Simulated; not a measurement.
# Thickness series of a CoSi2/CaF2/CoSi2 junction, part 3 of 6

How fast does the current through CoSi2/CaF2/CoSi2 fall with each added layer? Both electrodes are CoSi2 fluorite(111) turned by 180 degrees (type B); the barrier is CaF2 fluorite(111) (whole trilayers). In the first transport cell, after relaxation, the nearest pair of electrode and barrier is Si–F at 2.73 Å, along the normal, too long for a bond, at the lower face and Si–F at 2.73 Å, along the normal, too long for a bond, at the upper one. A gap without bonds adds to the barrier. All share a net of side 3.79 Å, which strains the lower electrode by +0.0 % and the barrier by -2.7 %, against typed lattice constants near PBE's. The first steps treat the bulk electrodes alone.

PBE DFT, plane waves, PAW files (the session's first sound run).

So far. Step 3 (Relaxation): The largest force component on a free atom ends at 0.017 eV/Å. The work functions of the outer faces are 5.22 and 5.22 eV.

### 4. The open system: T(E)

This step: PBE DFT, plane waves, PAW files; ballistic transmission by layer matching between semi-infinite leads.

System of this step: CoSi2/CaF2/CoSi2. The cell holds 61 atoms: 18 Co, 34 Si, 6 F and 3 Ca. Its edges and angles: a = 3.790 Å, b = 3.790 Å, c = 78.466 Å, α = 90.0°, β = 90.0°, γ = 120.0°. Regions: left electrode, 26 atoms (9 Co and 17 Si); barrier, 9 atoms (6 F and 3 Ca); right electrode, 26 atoms (17 Si and 9 Co). Vacuum lies along c.

The relaxed core is set between ideal electrode layers (this cell holds 9 atomic planes between the electrodes; where that differs from the relaxed slab, whole periods were copied in or cut out without a new relaxation), which the solver continues as semi-infinite leads. A wide energy window on a coarse mesh (12×12) shows where the Fermi level lies against the barrier's bands; the projected density of states shows how far the metals' states reach in.

input.yaml

```yaml
crystal:
  lattice:
    - [3.79, 0.0, 0.0]
    - [-1.895, 3.2822362803, 0.0]
    - [0.0, 0.0, 78.4662297574]
  atoms:
    - { symbol: Co, position: [0.33333333, 0.66666667, 0.0892103523] }
    - { symbol: Si, position: [0.0, 0.0, 0.0990365236] }
    - { symbol: Si, position: [0.33333333, 0.66666667, 0.118785058] }
    - { symbol: Co, position: [0.0, 0.0, 0.1286112293] }
    - { symbol: Si, position: [0.66666667, 0.33333333, 0.1384374006] }
    - { symbol: Si, position: [0.0, 0.0, 0.1581859349] }
    - { symbol: Co, position: [0.66666667, 0.33333333, 0.1680121062] }
    - { symbol: Si, position: [0.33333333, 0.66666667, 0.1778382775] }
    - { symbol: Si, position: [0.66666667, 0.33333333, 0.1975868119] }
    - { symbol: Co, position: [0.33333333, 0.66666667, 0.2074129832] }
    - { symbol: Si, position: [0.0, 0.0, 0.2172391545] }
    - { symbol: Si, position: [0.33333333, 0.66666667, 0.2369876889] }
    - { symbol: Co, position: [0.0, 0.0, 0.2468138602] }
    - { symbol: Si, position: [0.66666667, 0.33333333, 0.2566400314] }
    - { symbol: Si, position: [0.0, 0.0, 0.2763885658] }
    - { symbol: Co, position: [0.66666667, 0.33333333, 0.2862147371] }
    - { symbol: Si, position: [0.33333333, 0.66666667, 0.2960409084] }
    - { symbol: Si, position: [0.66666667, 0.33333333, 0.3157894428] }
    - { symbol: Co, position: [0.33333333, 0.66666667, 0.3256156141] }
    - { symbol: Si, position: [0.0, 0.0, 0.3354417854] }
    - { symbol: Si, position: [0.33333333, 0.66666667, 0.3551903198] }
    - { symbol: Co, position: [0.0, 0.0, 0.365016491] }
    - { symbol: Si, position: [0.66666667, 0.33333333, 0.3748426623] }
    - { symbol: Si, position: [0.0, 0.0, 0.3945911967] }
    - { symbol: Co, position: [0.66666667, 0.33333333, 0.404417368] }
    - { symbol: Si, position: [0.33333333, 0.66666667, 0.4130411798] }
    - { symbol: F, position: [0.33333333, 0.66666667, 0.4477733604] }
    - { symbol: Ca, position: [0.66666667, 0.33333333, 0.4583416518] }
    - { symbol: F, position: [0.0, 0.0, 0.4690591483] }
    - { symbol: F, position: [0.66666667, 0.33333333, 0.4892792036] }
    - { symbol: Ca, position: [0.0, 0.0, 0.4999998699] }
    - { symbol: F, position: [0.33333333, 0.66666667, 0.5107205969] }
    - { symbol: F, position: [0.0, 0.0, 0.530940629] }
    - { symbol: Ca, position: [0.33333333, 0.66666667, 0.5416581295] }
    - { symbol: F, position: [0.66666667, 0.33333333, 0.5522263295] }
    - { symbol: Si, position: [0.66666667, 0.33333333, 0.5869588157] }
    - { symbol: Co, position: [0.33333333, 0.66666667, 0.595582632] }
    - { symbol: Si, position: [0.0, 0.0, 0.6054088033] }
    - { symbol: Si, position: [0.33333333, 0.66666667, 0.6251573377] }
    - { symbol: Co, position: [0.0, 0.0, 0.634983509] }
    - { symbol: Si, position: [0.66666667, 0.33333333, 0.6448096802] }
    - { symbol: Si, position: [0.0, 0.0, 0.6645582146] }
    - { symbol: Co, position: [0.66666667, 0.33333333, 0.6743843859] }
    - { symbol: Si, position: [0.33333333, 0.66666667, 0.6842105572] }
    - { symbol: Si, position: [0.66666667, 0.33333333, 0.7039590916] }
    - { symbol: Co, position: [0.33333333, 0.66666667, 0.7137852629] }
    - { symbol: Si, position: [0.0, 0.0, 0.7236114342] }
    - { symbol: Si, position: [0.33333333, 0.66666667, 0.7433599686] }
    - { symbol: Co, position: [0.0, 0.0, 0.7531861398] }
    - { symbol: Si, position: [0.66666667, 0.33333333, 0.7630123111] }
    - { symbol: Si, position: [0.0, 0.0, 0.7827608455] }
    - { symbol: Co, position: [0.66666667, 0.33333333, 0.7925870168] }
    - { symbol: Si, position: [0.33333333, 0.66666667, 0.8024131881] }
    - { symbol: Si, position: [0.66666667, 0.33333333, 0.8221617225] }
    - { symbol: Co, position: [0.33333333, 0.66666667, 0.8319878938] }
    - { symbol: Si, position: [0.0, 0.0, 0.8418140651] }
    - { symbol: Si, position: [0.33333333, 0.66666667, 0.8615625994] }
    - { symbol: Co, position: [0.0, 0.0, 0.8713887707] }
    - { symbol: Si, position: [0.66666667, 0.33333333, 0.881214942] }
    - { symbol: Si, position: [0.0, 0.0, 0.9009634764] }
    - { symbol: Co, position: [0.66666667, 0.33333333, 0.9107896477] }
kpoints:
  mp_grid: { grid: [8, 8, 1] }
scf:
  occupations: { method: fermi_dirac, width: 0.1 }
  max_iter: 150
hamiltonian:
  xc: pbe
output:
  transmission:
    kmesh: [12, 12]
    e_range: [-2, 3]
    de: 0.1
    leads: [[11, 14], [47, 50]]
  dos: { projected: true, e_range: [-6, 5], de: 0.05 }
  write_potential: true
  write_density: true
  volumetric_format: npy
  elf: true
```

Launch:

```bash
$ dft run input.yaml --threads 8 --pin off --max-ram 24576MiB --backend cpu --events-out ev --progress --plain --runs-dir out
```

Numbers of over 12 decimals in the logs are rounded to 6 here.

What it wrote:

```text
Warning: the atoms were moved onto the symmetric positions of the space group found under crystal.symmetry.tolerance 1.0e-5 (fractional; no operation is sought that the atoms, as they stand in a round, miss by more than twice it, and no atom is moved by as much as it), and the run uses the moved positions. Before a round's move an operation carried an atom to 2.15e-5 Å from where it should land, the largest such dist [...]
[...]
Crystal: 61 atoms, lattice volume = 976.094 Å³
Basis set: ecut = 420 eV, 19103 PW (Γ)
Bands: 318, of which v1, the nominal top of the filled ones, is band 257 counted from 1 (256 counted from 0)
Symmetry: 12 space group operations
[...]
k-points: 10 of 64
[...]
SCF iter   1: F=—  HF=-124226.048382 eV  |F-HF|=—  |Δ(HF+E_count)|=         —  Δρ=1.14e-2  dr2=2.81e1  ethr=1.77e-3  ⟨swp⟩=8.8  Hψ=16626  notcnv=0  defer=189
[...]
SCF iter  12: F=-124225.818464 eV  HF=-124225.818464 eV  |F-HF|=5.44e-8  |Δ(HF+E_count)|=   2.04e-9  Δρ=1.29e-6  dr2=6.05e-8  ethr=1.95e-11  ⟨swp⟩=18.7  Hψ=15496  notcnv=0
SCF 1 converged in 12 iterations: F = -124225.818464 eV  dr2 = 6.05e-8
[...]
transmission: 142 of 1406 steps passed
transmission: 290 of 1406 steps passed
[...]
transmission: 1406 of 1406 steps passed
WARN: The output density's exchange-correlation potential varies sharply where the density is thin. Do not read a vacuum level from v_tot or v_xc, or from such a field of the output density. On a cell that repeats whose density bears no net charge and no dipole along the vacuum's axis use v_es (v_loc + v_h of the components); under efield.dipole_correction with no amplitude use v_es + v_field, which holds any externa [...]
SCF converged after 12 iterations
Free energy (F): -124225.818464 eV
[...]
Internal energy: -124225.017251 eV  (E = F + TS)
E sigma→0 (E₀):  -124225.417858 eV
Entropy (-TS):   -0.801213 eV (-13.135 meV/atom)
Fermi energy:    8.927509 eV
[...]
--- Band table (eV; the first three rows and the last of 10) ---
  k-point 0: bands = [... 253 lower, 10.4563, 10.6996, 10.7041, 10.8623, 10.8633, 10.9663, 10.9663, 10.9663, ... 57 higher]
  k-point 1: bands = [... 253 lower, 9.9472, 10.1989, 10.1990, 10.3276, 10.3283, 10.4241, 10.4241, 10.6206, ... 57 higher]
  k-point 2: bands = [... 253 lower, 9.1133, 9.3479, 9.3480, 9.4738, 9.4738, 9.7595, 9.7595, 9.8340, ... 57 higher]
  k-point 9: bands = [... 253 lower, 8.3171, 8.3703, 8.3703, 8.4062, 8.4062, 8.4212, 8.4212, 8.4491, ... 57 higher]
--- Transmission ---
  basis      : 109 plane waves across, 74 finite elements along
  points     : 19, standing for a mesh of 12 x 12
  energies   : 51 from -2.000000 to 3.000000 eV about the Fermi level, 0.100000 eV apart; the leads are filled to 0.000000 eV, and channels, transmission and decay are at 0.000000 eV
  crystal 0  : Si2Co1, at the sites [11, 14], period 3.0916 Å, over 25.76 Å; its Hamiltonian steps by up to 7.2 meV
    offset         : up to 0.0000 Å between an atom of the period and one for which it stands
    channels       : 1.270833e0 a spin
    conductance    : none, the energies end too early or step too widely for 300 K: set another output.transmission.e_range or a lower de, or, where they end at an eighth of basis.ecutwfc, a higher one
    slowest decay  : 0.1526 /Å at (0.4167, 0.0833)
[...]
channels       : 1.270833e0 a spin
[...]
slowest decay  : 0.1526 /Å at (0.4167, 0.0833)
  junction   : crystal 0 to crystal 1, 20.91 to 57.55 Å
    transmission   : 1.962598e-7 a spin
[...]
```

It took 2.7 min on 8 threads of Arm Neoverse V2, shared host; peak memory 13 GiB.

The column dr2 measures how far the density is from self-consistency, as an energy; F and HF (Harris–Foulkes) agree once it is small.

Numbers from this step:

```
free energy                                         : -124225.8185 eV
Fermi energy                                        : 8.928 eV
level to which the leads are filled                 : 0 eV from the Fermi level
transmission at the Fermi level (a spin, zone mean) : 1.96e-7
channels of the lower lead                          : 1.271
channels of the upper lead                          : 1.271
potential step in the lower lead                    : 7.2 meV
potential step in the upper lead                    : 7.2 meV
```

One spin. The transmission, zone mean by energy, zero at the Fermi level:

| energy (eV) | transmission, zone mean |
| --- | --- |
| -2.00 | 2.3e-7 |
| -1.90 | 1.1e-7 |
| -1.70 | 7.4e-8 |
| -1.60 | 4.8e-8 |
| -1.50 | 3.1e-8 |
| -1.30 | 3.1e-8 |
| -1.20 | 3.0e-8 |
| -1.10 | 3.6e-8 |
| -0.90 | 7.0e-8 |
| -0.80 | 7.1e-8 |
| -0.60 | 8.0e-8 |
| -0.50 | 1.1e-7 |
| -0.40 | 1.4e-7 |
| -0.20 | 2.2e-7 |
| -0.10 | 2.0e-7 |
| 0.00 | 2.0e-7 |
| 0.20 | 1.9e-7 |
| 0.30 | 2.5e-7 |
| 0.40 | 2.7e-7 |
| 0.60 | 2.7e-7 |
| 0.70 | 3.3e-7 |
| 0.80 | 5.3e-7 |
| 1.00 | 2.7e-7 |
| 1.10 | 4.8e-7 |
| 1.20 | 5.0e-7 |
| 1.40 | 1.2e-6 |
| 1.50 | 1.4e-6 |
| 1.60 | 1.4e-6 |
| 1.80 | 9.8e-6 |
| 1.90 | 1.4e-5 |
| 2.10 | 2.8e-5 |
| 2.20 | 1.1e-5 |
| 2.30 | 1.6e-5 |
| 2.50 | 5.3e-5 |
| 2.60 | 1.2e-4 |
| 2.70 | 0.00332 |
| 2.90 | 7.2e-5 |
| 3.00 | 1.1e-4 |

One spin. The open channels, zone mean, lower lead = upper lead by energy, zero at the Fermi level:

| energy (eV) | open channels, zone mean, lower lead = upper lead |
| --- | --- |
| -2.00 | 1.49 |
| -1.90 | 1.72 |
| -1.70 | 2.04 |
| -1.60 | 2.24 |
| -1.50 | 1.28 |
| -1.30 | 1.51 |
| -1.20 | 1.59 |
| -1.10 | 1.67 |
| -0.90 | 1.55 |
| -0.80 | 1.67 |
| -0.60 | 1.88 |
| -0.50 | 1.84 |
| -0.40 | 1.81 |
| -0.20 | 1.56 |
| -0.10 | 1.35 |
| 0.00 | 1.27 |
| 0.20 | 1.15 |
| 0.30 | 1.10 |
| 0.40 | 1.02 |
| 0.60 | 0.896 |
| 0.70 | 0.896 |
| 0.80 | 0.694 |
| 1.00 | 0.556 |
| 1.10 | 0.556 |
| 1.20 | 0.597 |
| 1.40 | 0.431 |
| 1.50 | 0.514 |
| 1.60 | 0.597 |
| 1.80 | 0.882 |
| 1.90 | 1.05 |
| 2.10 | 1.47 |
| 2.20 | 1.63 |
| 2.30 | 1.84 |
| 2.50 | 1.80 |
| 2.60 | 1.67 |
| 2.70 | 1.35 |
| 2.90 | 1.02 |
| 3.00 | 0.875 |

Transmission over k1 and k2. At 0.0000 eV from the Fermi level.

Ten even steps from '0' (0.00 × 1e-6) to '9' (1.65 × 1e-6):
```
000000000000
200000002000
200011000200
200123210020
000136631000
000026962000
000013663100
202001232100
200200011000
200020000000
000000000000
002220002220
```
Columns: k1 (b1) from -0.5 to 0.417; rows upwards: k2 (b2) from -0.5 to 0.417.

Open channels of the lower lead over k1 and k2. At 0.0000 eV from the Fermi level.

Ten even steps from '0' (0.00) to '9' (3.00):
```
033333300000
336636633000
336666663300
333699963330
036699996630
036699999663
003669999663
303336999633
300336666663
300033663663
000000333333
003330003330
```
Columns: k1 (b1) from -0.5 to 0.417; rows upwards: k2 (b2) from -0.5 to 0.417.

Projected DOS an atom over height of the atomic layer and energy from the Fermi level. Layers: Co Si Si Co Si Si Co Si Si Co Si Si Co Si Si Co Si Si Co Si Si Co Si Si Co Si F Ca F F Ca F F Ca F Si Co Si Si Co Si Si Co Si Si Co Si Si Co Si Si Co Si Si Co Si Si Co Si Si Co; projections on atoms miss part of the total, and the computed bands can run out at the top of the range; a column is the mean of 4 neighbouring layers, the last of those left over.

Values in states/eV, 22 rows by 16 columns, each cell a mean:
```
0.29 0.33 0.34 0.29 0.32 0.32 0.20 0.08 0.16 0.28 0.32 0.33 0.29 0.34 0.34 0.16
0.38 0.46 0.46 0.40 0.41 0.49 0.30 0.12 0.23 0.43 0.44 0.43 0.42 0.48 0.44 0.18
0.26 0.47 0.59 0.61 0.63 0.58 0.26 0.03 0.16 0.53 0.62 0.63 0.58 0.52 0.33 0.10
0.44 0.36 0.22 0.23 0.21 0.23 0.16 0.01 0.12 0.23 0.20 0.22 0.24 0.29 0.46 0.38
0.43 0.40 0.38 0.31 0.39 0.44 0.19 0.00 0.12 0.39 0.41 0.35 0.34 0.40 0.41 0.53
0.62 0.50 0.57 0.61 0.59 0.48 0.22 0.00 0.12 0.46 0.56 0.60 0.58 0.53 0.54 0.76
0.40 0.31 0.30 0.33 0.27 0.29 0.33 0.00 0.20 0.37 0.28 0.28 0.34 0.30 0.35 0.47
0.33 0.11 0.10 0.10 0.10 0.11 0.18 0.00 0.11 0.16 0.10 0.10 0.10 0.10 0.23 0.54
0.33 0.14 0.15 0.16 0.15 0.13 0.09 0.00 0.04 0.14 0.14 0.16 0.16 0.15 0.21 0.62
0.41 0.23 0.24 0.28 0.25 0.26 0.22 0.00 0.10 0.32 0.25 0.25 0.28 0.23 0.26 0.80
1.02 0.49 0.46 0.54 0.46 0.48 0.46 0.00 0.19 0.66 0.46 0.44 0.55 0.49 0.47 2.59
1.84 0.67 0.71 1.02 0.73 0.65 0.54 0.00 0.14 0.95 0.72 0.71 1.02 0.68 0.55 5.57
1.92 0.82 0.81 1.37 0.78 0.82 1.11 0.00 0.11 1.77 0.78 0.79 1.38 0.82 0.92 4.18
1.71 1.29 1.26 2.33 1.28 1.31 0.98 0.00 0.12 2.11 1.28 1.27 2.32 1.29 1.30 1.84
0.83 0.64 0.66 1.08 0.65 0.66 0.77 0.00 0.20 1.16 0.64 0.65 1.09 0.62 0.73 0.75
0.83 0.53 0.51 0.74 0.50 0.45 0.41 0.00 0.13 0.65 0.51 0.52 0.72 0.53 0.73 0.75
0.80 0.54 0.54 0.67 0.55 0.55 0.30 0.00 0.09 0.65 0.56 0.52 0.68 0.55 0.76 0.53
0.77 0.92 0.94 1.08 0.94 0.95 0.38 0.04 0.16 0.99 0.93 0.95 1.08 0.92 0.88 0.32
0.38 0.59 0.60 0.66 0.60 0.58 0.68 1.74 1.20 0.55 0.60 0.61 0.64 0.59 0.48 0.13
0.26 0.42 0.44 0.40 0.43 0.39 1.19 1.82 1.70 0.35 0.42 0.42 0.42 0.43 0.34 0.10
0.19 0.26 0.24 0.22 0.24 0.29 0.86 1.30 1.14 0.26 0.25 0.25 0.22 0.25 0.25 0.07
0.18 0.29 0.29 0.27 0.27 0.27 0.53 2.29 1.44 0.22 0.28 0.29 0.26 0.29 0.25 0.06
```
Columns: height of the atomic layer (Å) from 8.55 to 71.5 (not evenly spaced); rows upwards: energy from the Fermi level (eV) from -6 to 5.

ELF in the ca plane at fractional y = 0.000, with atoms of Si and Co and F and Ca within 0.2 Å of it. It is the smooth field of the valence electrons, not physical close to the nuclei.

Ten even steps from '0' (0.00) to '9' (0.95), each cell a mean:
```
32257337852573234420000000027877822788871487
65466322322565566532100000003787510478730267
66555433234455666555420000000133100012100013
44434455555433444467641011000000002100011000
22333456664333333468751012100000023310133100
33333456665333333467751012000000013200123100
55544454445444555556530001000011000000000001
76565422223555676543210000001466300256410146
53366325632564345421000000015888721688850378
23357239962573323310000000037757832888871486
```
Columns run along c (16.0 Å, from fractional 0.33 to 0.53 of the cell), rows up along a (3.8 Å). Atoms in or near the plane, at fractional coordinates: Si at (0.34, 0.00), Co at (0.37, 0.00), Si at (0.39, 0.00), F at (0.47, 0.00), Ca at (0.50, 0.00), F at (0.53, 0.00).

Electrostatic potential energy in the ca plane at fractional y = 0.000, with atoms of Si and Co and F and Ca within 0.2 Å of it. With pseudopotentials it is smooth inside the atoms' cores, unlike the true potential.

Ten even steps from '0' (-50 eV) to '9' (13 eV), each cell a mean:
```
22698610048983249999999999985101587200388400
77999854478998789999999999997545898644798754
99999988889999999999999999999888999888999988
99999999999999998899999999989999999999999999
99999999999999988899999999888999998899889999
99999999999999988899999999888999998899889999
99999998899999999999999999999999999999999999
99999876689999999999999999998767899866899876
44899731258995469999999999996313688411588621
22598510037972238999999999984000586100277300
```
Columns run along c (16.0 Å, from fractional 0.47 to 0.67 of the cell; values clipped at the 3rd and 97th percentile), rows up along a (3.8 Å). Atoms in or near the plane, at fractional coordinates: F at (0.47, 0.00), Ca at (0.50, 0.00), F at (0.53, 0.00), Si at (0.61, 0.00), Co at (0.63, 0.00), Si at (0.66, 0.00).

Valence density in the ca plane at fractional y = 0.000, with atoms of Si and Co and F and Ca within 0.2 Å of it. It is the smooth field of the valence electrons, not physical close to the nuclei.

Values in e/Å³, 6 rows by 16 columns, each cell a mean:
```
 1 10  1  0  0  0  0  0  0  4  0  3  2  1  4  0
 0  1  0  0  0  0  0  0  0  0  0  0  0  0  0  0
 0  0  0  0  0  0  0  0  0  0  0  0  0  0  0  0
 0  0  0  0  0  0  0  0  0  0  0  0  0  0  0  0
 0  1  0  0  0  0  0  0  0  1  0  1  0  0  1  0
 2 19  1  0  0  0  0  0  1  7  1  4  2  2  6  0
```
Columns run along c (16.0 Å, from fractional 0.35 to 0.56 of the cell), rows up along a (3.8 Å). Atoms in or near the plane, at fractional coordinates: Co at (0.37, 0.00), Si at (0.39, 0.00), F at (0.47, 0.00), Ca at (0.50, 0.00), F at (0.53, 0.00).

At the Fermi level the transmission is 2.0e-7, as a zone mean for one spin on this coarse mesh. At the Fermi level the layers of this cell's barrier hold from 2.1e-4 to 0.035 states an eV and atom. In the worse lead the potential repeats within 7.2 meV, which the program lets pass.

(Part 3 of 6 ends here.)

[Logs are printed without paths, hosts, clocks, repeated set-up lines and the standing remarks that a program may print on its own settings, such as how far it seeks lower states.]

[Hosts, paths, dates, database ids (printed as entryN), source tags and the programs' standing remarks are cut or masked in the printed files.]
